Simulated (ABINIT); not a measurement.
# TiNF (Pmmn): a self-consistent loop beyond G0W0, cycle by cycle

Aim: iterate the self-energy on TiNF (Pmmn) and follow the gap from cycle to cycle.

Program: ABINIT 10.8.3. Level of theory: LDA and many-body steps on it, plane waves. Results are calculated unless marked as measured.

**1. The structure**

The structure is orthorhombic, space group Pmmn (No. 59). The conventional cell has a = 3.062 Å, b = 3.964 Å, c = 7.871 Å, α = 90.00°, β = 90.00°, γ = 90.00°. Nearest to Ti lie 4 N at 2.01 Å and 2 F at 2.04 Å. N has 4 Ti at 2.01 Å nearest. Nearest to F lie 2 Ti at 2.04 Å. Farther neighbours and most contacts between anions are not listed.

The cell and positions are those that the Materials Project relaxed with its own functionals (PBE, PBE+U or r2SCAN), kept fixed.

**2. Empty states on the mesh, 4×2×1 mesh, 95 bands**

This step: ABINIT 10.8.3; DFT, LDA, plane waves, norm-conserving pseudopotentials.

The sums over transitions need many empty states on a uniform mesh; this step solves for them.

The input, run.abi:

```
acell 3*1.0 Angstrom
rprim 
  3.062004000000 0.000000000000 0.000000000000
  0.000000000000 3.964387000000 0.000000000000
  0.000000000000 0.000000000000 7.870826000000
ntypat 3
znucl 22 7 9
natom 6
typat 1 1 2 2 3 3
xred 
  0.500000000000 0.000000000000 0.895914000000
  0.000000000000 0.500000000000 0.104086000000
  0.500000000000 0.500000000000 0.939316000000
  0.000000000000 0.000000000000 0.060684000000
  0.000000000000 0.000000000000 0.724624000000
  0.500000000000 0.500000000000 0.275376000000
pp_dirpath "pseudos"
pseudos "Ti.upf, N.upf, F.upf"
ecut 38
ngkpt 4 2 1
nshiftk 1
shiftk 0 0 0
kptopt 1
chksymbreak 0
iscf -2
irdden 1
istwfk *1
nband 95
nbdbuf 8
tolwfr 1e-09
nstep 60
prtvol 0
indata_prefix "in"
outdata_prefix "out"
tmpdata_prefix "tmp"
```

Run with:

```
OMP_NUM_THREADS=1 mpirun -n 4 abinit run.abi > log
```

Numbers of over 12 decimals in the logs are rounded to 6 here.

Output:

```text
.Version 10.8.3 of ABINIT. v10.8.2 released Aug 2026.

 Symmetries : space group Pm m n (# 59); Bravais oP (primitive ortho.)
[... echo of the input left out ...]
== DATASET  1 ==================================================================
-   mpi_nproc: 4, omp_nthreads: 1 (-1 if OMP is not activated)

--- !DatasetInfo
iteration_state: {dtset: 1, }
dimensions: {natom: 6, nkpt: 6, mband: 95, nsppol: 1, nspinor: 1, nspden: 1, mpw: 7264, }
cutoff_energies: {ecut:  38.0, pawecutdg:  -1.0, }
[...]
1.26111    1.27650    1.30124    1.30799    1.30975    1.31973    1.32887    1.34797
   1.37012    1.37310    1.38742    1.38906    1.40058    1.47756    1.48326    1.51377
   1.52754    1.55478    1.55552    1.58234    1.59620    1.61795    1.62273
 prteigrs : prtvol=0 or 1, do not print more k-points.

== END DATASET(S) ==============================================================
================================================================================

 -outvars: echo values of variables after computation  --------
            nband          95
             nkpt           6
          spgroup          59
 [... the other variables as echoed above ...]

 Calculation completed.
```

It took 36 s on 4 MPI ranks of Arm Neoverse V2, shared host; peak memory 0.37 GiB.

Numbers from this step:

* gap: 0.6504 eV
* k of the valence top: 0, 0, 0
* k of the conduction bottom: 0, 0, 0
* least direct gap: 0.6504 eV
* k points computed: 6
* lowest point of the top converged band, above the valence top: 37.41 eV

On this mesh the gap is 0.650 eV.

The density comes from a self-consistent run that is not shown.

**3. Screening, 4×2×1 mesh, 87 bands, screening to 106.1 eV**

The RPA dielectric matrix is built and inverted for each q.

This step: RPA screening on LDA, plane waves, norm-conserving pseudopotentials.

Edit run.abi of step 2 so:

```diff
@@ -24,10 +24,11 @@
 chksymbreak 0
-iscf -2
-irdden 1
 istwfk *1
-nband 95
-nbdbuf 8
-tolwfr 1e-09
-nstep 60
-prtvol 0
+occopt 1
+irdwfk 1
+optdriver 3
+nband 87
+ecuteps 3.9
+inclvkb 2
+awtr 1
+symchi 1
 indata_prefix "in"
```

Output:

```text
.Version 10.8.3 of ABINIT. v10.8.2 released Aug 2026.

 Symmetries : space group Pm m n (# 59); Bravais oP (primitive ortho.)
[... echo of the input left out ...]
== DATASET  1 ==================================================================
-   mpi_nproc: 4, omp_nthreads: 1 (-1 if OMP is not activated)

--- !DatasetInfo
iteration_state: {dtset: 1, }
dimensions: {natom: 6, nkpt: 6, mband: 87, nsppol: 1, nspinor: 1, nspden: 1, mpw: 7264, }
cutoff_energies: {ecut:  38.0, pawecutdg:  -1.0, }
electrons: {nelect:   4.80000000E+01, charge:   0.00000000E+00, occopt:   1.00000000E+00, tsmear:   1.00000000E-02, }

 SCREENING: Calculation of the susceptibility and dielectric matrices

 Based on a program developped by R.W. Godby, V. Olevano, G. Onida, and L. Reining.
 Incorporated in ABINIT by V. Olevano, G.-M. Rignanese, and M. Torrent.
.Using double precision arithmetic ; gwpc =  8

[... cell and pseudopotentials left out ...]
--------------------------------------------------------------------------------

 ==== K-mesh for the wavefunctions ====
 Number of points in the irreducible wedge :     6
[... list of points left out ...]
 Together with  8 symmetry operations and time-reversal symmetry
 yields     8 points in the full Brillouin Zone.

 ==== Q-mesh for the screening function ====
 Number of points in the irreducible wedge :     6
[... list of points left out ...]
 Together with  8 symmetry operations and time-reversal symmetry
 yields     8 points in the full Brillouin Zone.

 setmesh: FFT mesh size selected  =    24x   30x   60
          total number of points  =        43200

 vcoul_init : cutoff-mode = AUXILIARY_FUNCTION
 q-points for optical limit:   1
     1)      0.000010    0.000020    0.000030

- screening: taking advantage of time-reversal symmetry
- Maximum band index for partially occupied states nbvw = 24
- Remaining bands to be divided among processors   nbcw = 63
- Number of bands treated by each node ~15

 Number of electrons calculated from density =   48.0000; Expected =   48.0000
 average of density, n =  0.074446
 r_s =    1.4747
 omega_plasma =   26.3195 [eV]

 calculating chi0 at frequencies [eV] :
  1    0.000000E+00    0.000000E+00
  2    0.000000E+00    2.631945E+01

--------------------------------------------------------------------------------
  q-point number  1        q = ( 0.000000, 0.000000, 0.000000) [r.l.u.]
--------------------------------------------------------------------------------
[... chi0 elements left out ...]
 For q-point:  0.000010 0.000020 0.000030
  dielectric constant =  12.1635
  dielectric constant without local fields =  13.2429

  Average fulfillment of the sum rule on Im[epsilon] for q-point    1 :     46.33  [%]
[... wings left out ...]
  q-point number  2        q = ( 0.250000, 0.000000, 0.000000) [r.l.u.]
--------------------------------------------------------------------------------
[... chi0 elements left out ...]
  Average fulfillment of the sum rule on Im[epsilon] for q-point    2 :     52.32  [%]

 [... 4 further q-points ...]
```

It took 21 s on 4 MPI ranks; peak memory 1.2 GiB; 85 s of CPU time.

Numbers from this step:

```
ε∞ with local fields, on this mesh, along the program's q direction : 12.16
the same without local fields                                       : 13.24
plasma frequency                                                    : 26.32 eV
plane waves in the screening matrix                                 : 247
```

Local fields lower ε∞ by 8 %. On a Γ-centred mesh this coarse the value itself is usually too large, while a short band sum pulls it down.

**4. G0W0**

The self-energy is evaluated for the states that the input lists, and the levels follow from it, in one-shot runs by the linearised quasiparticle equation.

This step: G0W0 on LDA, plane waves, norm-conserving pseudopotentials.

Edit run.abi of step 3 so:

```diff
@@ -27,8 +27,15 @@
 irdwfk 1
-optdriver 3
+optdriver 4
 nband 87
+gwcalctyp 0
+ecutsigx 38
+symsigma 1
+nkptgw 1
+kptgw 
+  0.0000000000 0.0000000000 0.0000000000
+bdgw 
+  23 26
 ecuteps 3.9
-inclvkb 2
-awtr 1
-symchi 1
+irdscr 1
+ppmodel 1
 indata_prefix "in"
```

Output:

```text
.Version 10.8.3 of ABINIT. v10.8.2 released Aug 2026.

 Symmetries : space group Pm m n (# 59); Bravais oP (primitive ortho.)
[... echo of the input left out ...]
== DATASET  1 ==================================================================
-   mpi_nproc: 4, omp_nthreads: 1 (-1 if OMP is not activated)

--- !DatasetInfo
iteration_state: {dtset: 1, }
dimensions: {natom: 6, nkpt: 6, mband: 87, nsppol: 1, nspinor: 1, nspden: 1, mpw: 7264, }
cutoff_energies: {ecut:  38.0, pawecutdg:  -1.0, }
electrons: {nelect:   4.80000000E+01, charge:   0.00000000E+00, occopt:   1.00000000E+00, tsmear:   1.00000000E-02, }

 SIGMA: Calculation of the GW corrections

 Based on a program developped by R.W. Godby, V. Olevano, G. Onida, and L. Reining.
 Incorporated in ABINIT by V. Olevano, G.-M. Rignanese, and M. Torrent.
.Using double precision arithmetic ; gwpc =  8

[... cell and pseudopotentials left out ...]
--------------------------------------------------------------------------------

 ==== K-mesh for the wavefunctions ====
 Number of points in the irreducible wedge :     6
[... list of points left out ...]
 Together with  8 symmetry operations and time-reversal symmetry
 yields     8 points in the full Brillouin Zone.

 ==== Q-mesh for screening function ====
 Number of points in the irreducible wedge :     6
[... list of points left out ...]
 Together with  8 symmetry operations and time-reversal symmetry
 yields     8 points in the full Brillouin Zone.

 vcoul_init : cutoff-mode = AUXILIARY_FUNCTION
 q-points for optical limit:   1
     1)      0.000010    0.000020    0.000030
 setmesh: FFT mesh size selected  =    40x   48x   90
          total number of points  =       172800

 Number of electrons calculated from density =   48.0000; Expected =   48.0000
 average of density, n =  0.074446
 r_s =    1.4747
 omega_plasma =   26.3195 [eV]

 === KS Band Gaps ===
  >>>> For spin  1
   Minimum direct gap =   0.6503 [eV], located at k-point      :   0.0000  0.0000  0.0000
   Fundamental gap    =   0.6503 [eV], Top of valence bands at :   0.0000  0.0000  0.0000
                                       Bottom of conduction at :   0.0000  0.0000  0.0000
 SIGMA fundamental parameters:
 PLASMON POLE MODEL  1
 number of plane-waves for SigmaX                 7201
 number of plane-waves for SigmaC and W            247
 number of plane-waves for wavefunctions          7201
 number of bands                                    87
 number of independent spin polarizations            1
 number of spinorial components                      1
 number of k-points in IBZ                           6
 number of q-points in IBZ                           6
 number of symmetry operations                       8
 number of k-points in BZ                            8
 number of q-points in BZ                            8
 number of frequencies for dSigma/dE                 9
 frequency step for dSigma/dE [eV]                0.25
 number of omega for Sigma on real axis              0
 max omega for Sigma on real axis  [eV]           0.00
 zcut for avoiding poles [eV]                     0.10

 EPSILON^-1 parameters (SCR file):
 dimension of the eps^-1 matrix on file            247
 dimension of the eps^-1 matrix used               247
 number of plane-waves for wavefunctions          7201
 number of bands                                    87
 number of q-points in IBZ                           6
 number of frequencies                               2
 number of real frequencies                          1
 number of imag frequencies                          1

 matrix elements of self-energy operator (all in [eV])

 Perturbative Calculation

--- !SelfEnergy_ee
iteration_state: {dtset: 1, }
kpoint     : [   0.000,    0.000,    0.000, ]
spin       : 1
KS_gap     :    0.650
QP_gap     :    1.687
Delta_QP_KS:    1.037
data: !SigmaeeData |
     Band     E0 <VxcDFT>   SigX SigC(E0)      Z dSigC/dE  Sig(E)    E-E0       E
       23   0.845 -18.918 -21.915   3.734   0.746  -0.340 -18.368   0.550   1.395
       24   2.090 -18.198 -20.429   3.133   0.747  -0.339 -17.524   0.674   2.764
       25   2.741 -19.714 -12.313  -5.110   0.747  -0.340 -18.004   1.710   4.451
       26   3.491 -20.364 -12.138  -5.827   0.738  -0.354 -18.593   1.771   5.262

== END DATASET(S) ==============================================================
================================================================================

 -outvars: echo values of variables after computation  --------
           etotal      0.0000000000E+00
            nband          87
             nkpt           6
          spgroup          59
 [... the other variables as echoed above ...]

 Calculation completed.
```

It took 4.8 s on 4 MPI ranks; peak memory 0.8 GiB; 19 s of CPU time.

Numbers from this step:

| Property | Result |
| --- | --- |
| G0W0 gap on the points computed | 1.687 eV |
| starting gap on the mesh | 0.6504 eV |
| k of the valence top | 0, 0, 0 |
| k of the conduction bottom | 0, 0, 0 |
| Z at the valence top | 0.747 |
| Z at the conduction bottom | 0.747 |
| least direct G0W0 gap on the computed points | 1.687 eV |

The gap on the mesh goes from 0.65 eV to 1.69 eV, a correction of +1.04 eV.

**5. evGW0, cycle 1**

This step: evGW0 on LDA, plane waves, norm-conserving pseudopotentials.

Edit run.abi of step 4 so:

```diff
@@ -29,10 +29,20 @@
 nband 87
-gwcalctyp 0
+gwcalctyp 10
 ecutsigx 38
 symsigma 1
-nkptgw 1
+nkptgw 6
 kptgw 
   0.0000000000 0.0000000000 0.0000000000
+  0.2500000000 0.0000000000 0.0000000000
+  0.5000000000 0.0000000000 0.0000000000
+  0.0000000000 0.5000000000 0.0000000000
+  0.2500000000 0.5000000000 0.0000000000
+  0.5000000000 0.5000000000 0.0000000000
 bdgw 
-  23 26
+  13 30
+  13 30
+  13 30
+  13 30
+  13 30
+  13 30
 ecuteps 3.9
```

Output:

```text
.Version 10.8.3 of ABINIT. v10.8.2 released Aug 2026.

 Symmetries : space group Pm m n (# 59); Bravais oP (primitive ortho.)
[... echo of the input left out ...]
== DATASET  1 ==================================================================
-   mpi_nproc: 4, omp_nthreads: 1 (-1 if OMP is not activated)

--- !DatasetInfo
iteration_state: {dtset: 1, }
dimensions: {natom: 6, nkpt: 6, mband: 87, nsppol: 1, nspinor: 1, nspden: 1, mpw: 7264, }
cutoff_energies: {ecut:  38.0, pawecutdg:  -1.0, }
electrons: {nelect:   4.80000000E+01, charge:   0.00000000E+00, occopt:   1.00000000E+00, tsmear:   1.00000000E-02, }

 SIGMA: Calculation of the GW corrections

 Based on a program developped by R.W. Godby, V. Olevano, G. Onida, and L. Reining.
 Incorporated in ABINIT by V. Olevano, G.-M. Rignanese, and M. Torrent.
.Using double precision arithmetic ; gwpc =  8

[... cell and pseudopotentials left out ...]
--------------------------------------------------------------------------------

 ==== K-mesh for the wavefunctions ====
 Number of points in the irreducible wedge :     6
[... list of points left out ...]
 Together with  8 symmetry operations and time-reversal symmetry
 yields     8 points in the full Brillouin Zone.

 ==== Q-mesh for screening function ====
 Number of points in the irreducible wedge :     6
[... list of points left out ...]
 Together with  8 symmetry operations and time-reversal symmetry
 yields     8 points in the full Brillouin Zone.

 vcoul_init : cutoff-mode = AUXILIARY_FUNCTION
 q-points for optical limit:   1
     1)      0.000010    0.000020    0.000030
 setmesh: FFT mesh size selected  =    40x   48x   90
          total number of points  =       172800

 Number of electrons calculated from density =   48.0000; Expected =   48.0000
[...]
KS_gap     :    3.699
QP_gap     :    5.024
Delta_QP_KS:    1.325
data: !SigmaeeData |
     Band     E_DFT   <VxcDFT>   E(N-1)  <Hhartree>   SigX  SigC[E(N-1)]    Z     dSigC/dE  Sig[E(N)]  DeltaE  E(N)_pert E(N)_diago
[...]
--- !SelfEnergy_ee
iteration_state: {dtset: 1, }
kpoint     : [   0.500,    0.500,    0.000, ]
spin       : 1
KS_gap     :    4.581
QP_gap     :    5.929
Delta_QP_KS:    1.349
data: !SigmaeeData |
     Band     E_DFT   <VxcDFT>   E(N-1)  <Hhartree>   SigX  SigC[E(N-1)]    Z     dSigC/dE  Sig[E(N)]  DeltaE  E(N)_pert E(N)_diago
[...]
29     4.875   -20.905     4.875    25.779   -12.730    -5.774     0.724    -0.381   -19.167     1.738     6.612     7.275
       30     4.875   -20.905     4.875    25.779   -12.730    -5.774     0.724    -0.381   -19.167     1.738     6.612     7.275

 New Fermi energy :        1.474513E-01 Ha ,    4.012354E+00 eV

 === QP Band Gaps ===
  >>>> For spin  1
   Minimum direct gap =   2.0392 [eV], located at k-point      :   0.0000  0.0000  0.0000
   Fundamental gap    =   2.0392 [eV], Top of valence bands at :   0.0000  0.0000  0.0000
                                       Bottom of conduction at :   0.0000  0.0000  0.0000

 writing QP data on file : out_QPS

 Convergence of QP corrections
 >>>>> For spin  1 <<<<<
.  kptgw no:  1; Maximum DeltaE = (   0.055   0.000) for band index: 17
.  kptgw no:  2; Maximum DeltaE = (  -0.469   0.002) for band index: 15
.  kptgw no:  3; Maximum DeltaE = (  -0.472   0.001) for band index: 17
.  kptgw no:  4; Maximum DeltaE = (  -0.437   0.003) for band index: 16
.  kptgw no:  5; Maximum DeltaE = (  -0.354   0.004) for band index: 15
.  kptgw no:  6; Maximum DeltaE = (  -0.420   0.001) for band index: 15

== END DATASET(S) ==============================================================
================================================================================

 -outvars: echo values of variables after computation  --------
           etotal      0.0000000000E+00
            nband          87
             nkpt           6
          spgroup          59
 [... the other variables as echoed above ...]

 Calculation completed.
```

The job ended after 56 s (4 MPI ranks; peak memory 2 GiB; 3.8 min of CPU time).

Numbers from this step:

* quasiparticle gap on the mesh: 2.039 eV
* gap of the density functional on the mesh: 0.6504 eV
* k of the valence top: 0, 0, 0
* k of the conduction bottom: 0, 0, 0
* Z at the valence top: 0.747
* Z at the conduction bottom: 0.747
* least direct quasiparticle gap on the computed points: 2.039 eV

Against G0W0 in ABINIT (4×2×1 mesh, 87 bands, screening to 106.1 eV, Godby-Needs plasmon pole), the gap moves by +0.352 eV. This first cycle still uses the starting levels; it takes the full correction, at all points of the mesh, and its linearised value is 1.687 eV.

**6. evGW0, cycle 2**

The corrected levels of the last cycle go back in.

Edit run.abi of step 5 so:

```diff
@@ -50,2 +50,3 @@
 ppmodel 1
+irdqps 1
 indata_prefix "in"
```

Output:

```text
.Version 10.8.3 of ABINIT. v10.8.2 released Aug 2026.

 Symmetries : space group Pm m n (# 59); Bravais oP (primitive ortho.)
[... echo of the input left out ...]
== DATASET  1 ==================================================================
-   mpi_nproc: 4, omp_nthreads: 1 (-1 if OMP is not activated)

--- !DatasetInfo
iteration_state: {dtset: 1, }
dimensions: {natom: 6, nkpt: 6, mband: 87, nsppol: 1, nspinor: 1, nspden: 1, mpw: 7264, }
cutoff_energies: {ecut:  38.0, pawecutdg:  -1.0, }
[...]
.  kptgw no:  4; Maximum DeltaE = (   0.044   0.004) for band index: 15
.  kptgw no:  5; Maximum DeltaE = (   0.081   0.003) for band index: 15
.  kptgw no:  6; Maximum DeltaE = (   0.016   0.009) for band index: 14

== END DATASET(S) ==============================================================
================================================================================

 -outvars: echo values of variables after computation  --------
           etotal      0.0000000000E+00
            nband          87
             nkpt           6
          spgroup          59
 [... the other variables as echoed above ...]

 Calculation completed.
```

Run time: 56 s. Hardware: 4 MPI ranks; peak memory 2 GiB; 3.7 min of CPU time.

This step gave:

| Quantity | Value |
| --- | --- |
| quasiparticle gap on the mesh | 1.977 eV |
| gap of the density functional on the mesh | 0.6504 eV |
| k of the valence top | 0, 0, 0 |
| k of the conduction bottom | 0, 0, 0 |
| least direct quasiparticle gap on the computed points | 1.977 eV |

Against the cycle before, the gap moves by −0.062 eV.

**7. evGW0, cycle 3**

run.abi is that of step 6.

Output:

```text
.Version 10.8.3 of ABINIT. v10.8.2 released Aug 2026.

 Symmetries : space group Pm m n (# 59); Bravais oP (primitive ortho.)
[... echo of the input left out ...]
== DATASET  1 ==================================================================
-   mpi_nproc: 4, omp_nthreads: 1 (-1 if OMP is not activated)

--- !DatasetInfo
iteration_state: {dtset: 1, }
dimensions: {natom: 6, nkpt: 6, mband: 87, nsppol: 1, nspinor: 1, nspden: 1, mpw: 7264, }
cutoff_energies: {ecut:  38.0, pawecutdg:  -1.0, }
[...]
.  kptgw no:  4; Maximum DeltaE = (   0.004   0.000) for band index:  6
.  kptgw no:  5; Maximum DeltaE = (   0.004  -0.000) for band index:  8
.  kptgw no:  6; Maximum DeltaE = (  -0.002   0.000) for band index:  3

== END DATASET(S) ==============================================================
================================================================================

 -outvars: echo values of variables after computation  --------
           etotal      0.0000000000E+00
            nband          87
             nkpt           6
          spgroup          59
 [... the other variables as echoed above ...]

 Calculation completed.
```

The job ended after 56 s (4 MPI ranks; peak memory 2 GiB; 3.7 min of CPU time).

Numbers from this step:

```yaml
quasiparticle_gap_on_the_mesh: 1.971 eV
gap_of_the_density_functional_on_the_mesh: 0.6504 eV
k_of_the_valence_top: 0, 0, 0
k_of_the_conduction_bottom: 0, 0, 0
least_direct_quasiparticle_gap_on_the_computed_points: 1.971 eV
```

Against the cycle before, the gap moves by −0.006 eV.

[end of part 1 of 3]

[Paths, hosts, dates, memory and timing lines, banners, echoed tables and standing remarks are left out of the program output.]

[Logs are printed without paths, hosts, clocks, repeated set-up lines and the standing remarks that a program may print on its own settings, such as how far it seeks lower states.]

[Runs of the session that timed out or met a known fault of the program may be left out.]

[Hosts, paths, dates, database ids (printed as entryN), source tags and the programs' standing remarks are cut or masked in the printed files.]

[G0W0 gaps are taken among the corrected bands and points alone; a level outside them can change the order at an edge.]

[Where the unnamed code stands beside ABINIT at settings called matched, ABINIT's density can come from a denser mesh and the files from another edition; pairs whose starting gaps differed by over 0.03 eV were left out, so agreement reads better than it is.]
